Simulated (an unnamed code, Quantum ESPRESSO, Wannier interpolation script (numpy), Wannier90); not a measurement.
# Spin Hall response of 1T TiS2 monolayer, part 2 of 2

How well does 1T TiS2 monolayer turn a charge current into a spin current?

Quantum ESPRESSO and Wannier90; PBE, plane waves, spinors with spin–orbit coupling; Wannier interpolation.

So far. Step 4 (The state with spin–orbit coupling): The run, held to time reversal, converged; its Fermi energy lies at -0.94 eV on this program's zero.

## 8. Wannier90

Level of this step: PBE plane-wave DFT on spinors with spin-orbit coupling, PseudoDojo norm-conserving fully relativistic potentials; Wannier functions (Wannier90).

The subspace is chosen for smoothness across the zone with the frozen states kept; with no localisation steps the functions are the projections of the trial orbitals on that subspace.

The input, w.win:

```
num_wann = 28
num_bands = 94
exclude_bands = 1-8
dis_win_max = 20.44
dis_froz_max = 2.14
dis_num_iter = 100
dis_conv_tol = 1e-7
dis_mix_ratio = 0.8
num_iter = 0
conv_tol = 1e-6
conv_window = 4
num_print_cycles = 50
guiding_centres = true
spinors = true
spn_formatted = true
write_u_matrices = true
begin projections
f=-0.000000,-0.000000,0.500000:s;d
f=0.333333,0.666667,0.588570:s;p
f=0.666667,0.333333,0.411430:s;p
end projections
begin unit_cell_cart
ang
 3.41188167 0.00000000 -0.00000000
 -1.70594084 2.95477620 0.00000000
 -0.00000000 0.00000000 16.06000000
end unit_cell_cart
begin atoms_frac
Ti -0.00000000 -0.00000000 0.50000000
S 0.33333333 0.66666667 0.58857006
S 0.66666667 0.33333333 0.41142994
end atoms_frac
mp_grid = 5 5 1
begin kpoints
 0.0000000000 0.0000000000 0.0000000000
 0.0000000000 0.2000000000 0.0000000000
 0.0000000000 0.4000000000 0.0000000000
 ... (the rest of the uniform mesh)
end kpoints
```

On the command line:

```bash
> OMP_NUM_THREADS=1 mpirun -n 4 wannier90.x w > wannier90.out
```

The program printed:

```text
[excerpt: banners, tables of k-points and intermediate centres left out]
                                    SYSTEM
                                    ------
                              Lattice Vectors (Ang)
                    a_1     3.411882   0.000000  -0.000000
                    a_2    -1.705941   2.954776   0.000000
                    a_3    -0.000000   0.000000  16.060000
                   Unit Cell Volume:     161.90643  (Ang^3)
                        Reciprocal-Space Vectors (Ang^-1)
                    b_1     1.841560   1.063225   0.000000
                    b_2    -0.000000   2.126450  -0.000000
                    b_3     0.000000   0.000000   0.391232
 *----------------------------------------------------------------------------*
 |   Site       Fractional Coordinate          Cartesian Coordinate (Ang)     |
 +----------------------------------------------------------------------------+
 | ti   1   0.00000   0.00000   0.50000   |    0.00000   0.00000   8.03000    |
 | s    1   0.33333   0.66667   0.58857   |   -0.00000   1.96985   9.45244    |
 | s    2   0.66667   0.33333   0.41143   |    1.70594   0.98493   6.60756    |
 *----------------------------------------------------------------------------*
                                ------------
                                K-POINT GRID
                                ------------
             Grid size =  5 x  5 x  1      Total points =   25
 *---------------------------------- MAIN ------------------------------------*
 |  Number of Wannier Functions               :                28             |
 |  Number of Objective Wannier Functions     :                28             |
[... cut ...]
 | Iter  Delta Spread     RMS Gradient      Spread (Ang^2)            |<-- CONV
 +--------------------------------------------------------------------+<-- CONV
 Initial State
      0     0.382E+02     0.0000000000       38.1702204010             <-- CONV
 Final State
  WF centre and spread    1  ( -0.000000, -0.000000,  8.030000 )     2.75077427
  WF centre and spread    2  (  0.000000,  0.000000,  8.030001 )     2.75077427
  WF centre and spread    3  (  0.000000,  0.000000,  8.030000 )     1.04346349
  WF centre and spread    4  ( -0.000000, -0.000000,  8.030000 )     1.04346349
  WF centre and spread    5  ( -0.000000, -0.000000,  8.030000 )     0.98092878
  WF centre and spread    6  (  0.000000,  0.000000,  8.030000 )     0.98092878
  WF centre and spread    7  ( -0.000000, -0.000000,  8.030000 )     0.98092639
  WF centre and spread    8  (  0.000000, -0.000000,  8.030000 )     0.98092639
  WF centre and spread    9  (  0.000000, -0.000000,  8.030000 )     1.01509358
  WF centre and spread   10  ( -0.000000,  0.000000,  8.030000 )     1.01509358
  WF centre and spread   11  ( -0.000000,  0.000000,  8.030000 )     1.01509315
  WF centre and spread   12  (  0.000000, -0.000000,  8.030000 )     1.01509315
  WF centre and spread   13  ( -0.000016,  1.969860,  9.434726 )     1.02625597
  WF centre and spread   14  ( -0.000016,  1.969860,  9.434726 )     1.02625588
  WF centre and spread   15  ( -0.000000,  1.969851,  9.448647 )     1.53486526
  WF centre and spread   16  ( -0.000000,  1.969851,  9.448647 )     1.53486518
  WF centre and spread   17  (  0.000016,  1.960301,  9.419410 )     1.54413726
  WF centre and spread   18  (  0.000016,  1.960301,  9.419410 )     1.54413708
  WF centre and spread   19  ( -0.000000,  1.979689,  9.419410 )     1.54415676
  WF centre and spread   20  ( -0.000000,  1.979689,  9.419410 )     1.54415645
  WF centre and spread   21  (  1.705957,  0.984916,  6.625274 )     1.02625597
  WF centre and spread   22  (  1.705957,  0.984916,  6.625274 )     1.02625607
  WF centre and spread   23  (  1.705941,  0.984925,  6.611353 )     1.53486526
  WF centre and spread   24  (  1.705941,  0.984925,  6.611353 )     1.53486534
  WF centre and spread   25  (  1.705925,  0.994475,  6.640590 )     1.54413738
  WF centre and spread   26  (  1.705925,  0.994475,  6.640590 )     1.54413757
  WF centre and spread   27  (  1.705941,  0.975087,  6.640590 )     1.54415667
  WF centre and spread   28  (  1.705941,  0.975087,  6.640591 )     1.54415697
  Sum of centres and spreads ( 13.647527, 23.638209,224.840002 )    38.17022035
         Spreads (Ang^2)       Omega I      =    29.281600265
        ================       Omega D      =     0.037227240
                               Omega OD     =     8.851392897
    Final Spread (Ang^2)       Omega Total  =    38.170220401
 Writing checkpoint file w.chk... done
 *---------------------------------------------------------------------------*
 |                               PLOTTING                                    |
 *---------------------------------------------------------------------------*
 All done: wannier90 exiting
```

This step gave:

| Item | Value |
| --- | --- |
| gauge-invariant spread | 29.28 Å² |
| diagonal spread | 0.03723 Å² |
| off-diagonal spread | 8.851 Å² |
| total spread | 38.17 Å² |

## 9. Check of the interpolation

Before any sum the model is held against the path.

The input, w.win:

```
(the same file with)
geninterp = true
```

On the command line:

```bash
> OMP_NUM_THREADS=1 postw90.x w > geninterp.out
```

The program printed:

```text
[excerpt: banners, tables of k-points and intermediate centres left out]
                                    SYSTEM
                                    ------
                              Lattice Vectors (Ang)
                    a_1     3.411882   0.000000  -0.000000
                    a_2    -1.705941   2.954776   0.000000
                    a_3    -0.000000   0.000000  16.060000
                   Unit Cell Volume:     161.90643  (Ang^3)
                        Reciprocal-Space Vectors (Ang^-1)
                    b_1     1.841560   1.063225   0.000000
                    b_2    -0.000000   2.126450  -0.000000
                    b_3     0.000000   0.000000   0.391232
 *----------------------------------------------------------------------------*
 |   Site       Fractional Coordinate          Cartesian Coordinate (Ang)     |
 +----------------------------------------------------------------------------+
 | ti   1   0.00000   0.00000   0.50000   |    0.00000   0.00000   8.03000    |
 | s    1   0.33333   0.66667   0.58857   |   -0.00000   1.96985   9.45244    |
 | s    2   0.66667   0.33333   0.41143   |    1.70594   0.98493   6.60756    |
 *----------------------------------------------------------------------------*
 *-------------------------------- POSTW90 -----------------------------------*
 |  Number of Wannier Functions               :                28             |
 |  Number of electrons per state             :                 1             |
 |  Scissor shift applied to conduction bands :             0.000             |
 |  Number of valence bands                   :       not defined             |
 |  Fermi energy (eV)                         :             0.000             |
 |  Output verbosity (1=low, 5=high)          :                 1             |
[... cut ...]
 *----------------------------------------------------------------------------*
 *----------------------------------------------------------------------------*
 *------------------------Generic Band Interpolation--------------------------*
 |  Compute Properties at given k-points      :                 T             |
 |  Calculate band gradients                  :                 F             |
 |  Write data into a single file             :                 T             |
 *----------------------------------------------------------------------------*
 *---------------------------------- K-MESH ----------------------------------*
 +----------------------------------------------------------------------------+
 |                    Distance to Nearest-Neighbour Shells                    |
 |                    ------------------------------------                    |
 |          Shell             Distance (Ang^-1)          Multiplicity         |
 |          -----             -----------------          ------------         |
 +----------------------------------------------------------------------------+
 | The b-vectors are chosen automatically                                     |
 | The following shells are used:                       1,  2                 |
 +----------------------------------------------------------------------------+
 |                        Shell   # Nearest-Neighbours                        |
 |                        -----   --------------------                        |
 |                          1               2                                 |
 |                          2               6                                 |
 +----------------------------------------------------------------------------+
 | Completeness relation is fully satisfied [Eq. (B1), PRB 56, 12847 (1997)]  |
 +----------------------------------------------------------------------------+
 |                  b_k Vectors (Ang^-1) and Weights (Ang^2)                  |
 |                  ----------------------------------------                  |
 |            No.         b_k(x)      b_k(y)      b_k(z)        w_b           |
 |            ---        --------------------------------     --------        |
 +----------------------------------------------------------------------------+
 |                           b_k Directions (Ang^-1)                          |
 |                           -----------------------                          |
 |            No.           x           y           z                         |
 |            ---        --------------------------------                     |
 +----------------------------------------------------------------------------+
 Reading restart information from file w.chk :
 written on   at 22:14:09 ... done
 *---------------------------------------------------------------------------*
 |                      Generic Band Interpolation routines                  |
 *---------------------------------------------------------------------------*
 |                                All done.                                  |
 *---------------------------------------------------------------------------*
 *===========================================================================*
 *===========================================================================*
 All done: postw90 exiting
```

Wannier model against the run's bands. The electronic bands at the labelled points (eV, zero at the Fermi level; # counts the bands kept):

```tsv
point	#9	#10	#11	#12	#13	#14	#15	#16
Γ	-0.10	-0.10	-0.03	-0.03	0.38	0.38	0.38	0.38
halfway	-1.29	-1.29	-1.14	-1.14	0.30	0.30	1.39	1.39
M	-1.98	-1.98	-1.44	-1.44	0.00	0.00	1.41	1.41
halfway	-2.42	-2.42	-2.07	-2.07	0.67	0.67	1.48	1.48
K	-2.49	-2.49	-2.48	-2.48	1.05	1.05	1.51	1.51
halfway	-2.14	-2.14	-1.15	-1.15	0.71	0.71	1.20	1.20
Γ	-0.10	-0.10	-0.03	-0.03	0.38	0.38	0.38	0.38
```

The same for DFT:

```tsv
point	#9	#10	#11	#12	#13	#14	#15	#16
Γ	-0.10	-0.10	-0.03	-0.03	0.38	0.38	0.38	0.38
M	-2.00	-2.00	-1.47	-1.47	-0.01	-0.01	1.41	1.41
K	-2.47	-2.47	-2.47	-2.47	1.05	1.05	1.52	1.52
Γ	-0.10	-0.10	-0.03	-0.03	0.38	0.38	0.38	0.38
```

Read from the output:

| Item | Value |
| --- | --- |
| miss along the path near the Fermi energy, r.m.s. | 0.0089 eV |
| miss along the path near the Fermi energy, largest | 0.0303 eV |

## 10. Interpolation on dense meshes

The spin Berry curvature peaks sharply where spin–orbit coupling splits states near the Fermi energy, so the sum is repeated on finer meshes, and a temperature smooths the occupation step.

A script takes Wannier90's subspace and gauge as they are, with no iterations of its own, and reads the exact spin matrices. Pairs of states closer than 0.02 eV are damped in the spin and orbital sums (the key broadening serves the optics alone). Meshes are rounded to multiples of the Wannier mesh, and the results are averaged over the point group, which imposes its zeros and equalities. The cell holds 16.1 Å along the normal, vacuum included. Logs give S/cm of that cell; tables and results give the sheet's conductance, and components with a current or field along the normal have no meaning.

The input, berry.in:

```
seed = w
model = wannier90
reduce_mesh = true
fermi_energy = -0.88609
temperature = 300
threads = 4
meshes = 55 55 1  120 120 1  175 175 1
outer_window = -14.69 20.44
frozen_window = -14.69 2.14
broadening = 0.1
```

On the command line:

```bash
> python berry.py berry.in
```

The program printed:

```text
Wannier interpolation of Berry-phase quantities

 bands 94, functions 28, k-points 25 (5 5 1), neighbours 8
 states in the outer window: 74 to 92; frozen: 22 to 24
 subspace: Omega_I = 29.2816 A^2 [...]; least singular value of the projections 2.90e-01; [...]; share on the trial orbitals 0.9762
 total spread 38.1702 A^2
   n      centre (A)                     spread (A^2)
   1    0.0000    0.0000    8.0300     2.7508
   2    0.0000    0.0000    8.0300     2.7508
   3    0.0000    0.0000    8.0300     1.0435
   4    0.0000    0.0000    8.0300     1.0435
   5    0.0000    0.0000    8.0300     0.9809
   6    0.0000    0.0000    8.0300     0.9809
[...]
sums are averaged over 24 operations of the point group (12 with time reversal)
 model ready after 1 s

 anomalous Hall conductivity at the Fermi level (S/cm)
   mesh            T = 0: yz          zx          xy    |  T: yz          zx          xy       seconds   points summed
   55   55    1          0.0         0.0         0.0  |         0.0         0.0         0.0       1.1      3025
  120  120    1          0.0         0.0         0.0  |         0.0         0.0         0.0       0.6      1525
  175  175    1          0.0         0.0         0.0  |         0.0         0.0         0.0       1.1      3000
 mesh 55 55 1: spin Hall z:xy x:yz y:zx      -0.4       0.4       0.4; orbital    -282.4     -43.2    -474.5; Nernst   0.000   0.000   0.000
 mesh 120 120 1: spin Hall z:xy x:yz y:zx      -0.4       0.4       0.4; orbital    -282.4     -43.2    -474.8; Nernst   0.000   0.000   0.000
 mesh 175 175 1: spin Hall z:xy x:yz y:zx      -0.4       0.4       0.4; orbital    -282.3     -43.2    -474.8; Nernst   0.000   0.000   0.000
 largest part removed by the averaging on the shifted mesh 55 55 1 (noise of model and mesh): ahc 0, shc 0, ohc 0

 at the Fermi level, T = 300 K: states below 16.022, density of states 0.594 /eV a cell
[...]
plasma energies xx yy zz (eV):    0.617    0.617    0.000
[...]
spin Hall conductivity ((hbar/e) S/cm); rows current, columns field
   x         0.0        0.0        0.0
             0.0        0.0        0.4
             0.0       -0.4        0.0
   y         0.0        0.0       -0.4
             0.0        0.0        0.0
             0.4        0.0        0.0
   z         0.0       -0.4        0.0
             0.4        0.0        0.0
             0.0        0.0        0.0
 orbital (atom-centred) Hall conductivity ((hbar/e) S/cm); rows current, columns field
   x      -179.4        0.0        0.0
             0.0      179.4      -43.2
             0.0      474.8        0.0
   y         0.0      179.4       43.2
           179.4        0.0        0.0
          -474.8        0.0        0.0
   z         0.0     -282.3        0.0
           282.3        0.0        0.0
             0.0        0.0        0.0
[...]
done after 4 s
```

Run time: 4 s. Hardware: 4 threads; peak memory 0.19 GiB.

The coarse mesh showed a gap, so the Fermi energy was left as typed; on the dense mesh the bands cross it and the electron count is off, so these sums are not taken as properties.

This step gave:

- least singular value of the projections: 0.2902
- miss along the path near the Fermi energy, r.m.s.: 0.0089 eV
- miss along the path near the Fermi energy, largest: 0.0303 eV

## 11. Results

```yaml
hall_conductivities: none obtained
```

In words: No Hall value is taken from this chain: the electron count at the typed Fermi energy is off, as told above.

[Logs and program files are shortened in this print: banners, set-up blocks, solver, clock and traceback lines can be left out without a mark of their own.]

[Logs are printed without paths, hosts, clocks, repeated set-up lines and the standing remarks that a program may print on its own settings, such as how far it seeks lower states.]

[Hosts, paths, dates, database ids (printed as entryN), source tags and the programs' standing remarks are cut or masked in the printed files.]

[Where a cell is said to come from a database of computed structures, the database is the Materials Project.]

[Lattice constants of own cells that a recipe calls measured were typed without a cited source.]

[This study's Quantum ESPRESSO runs used version 7.5.]
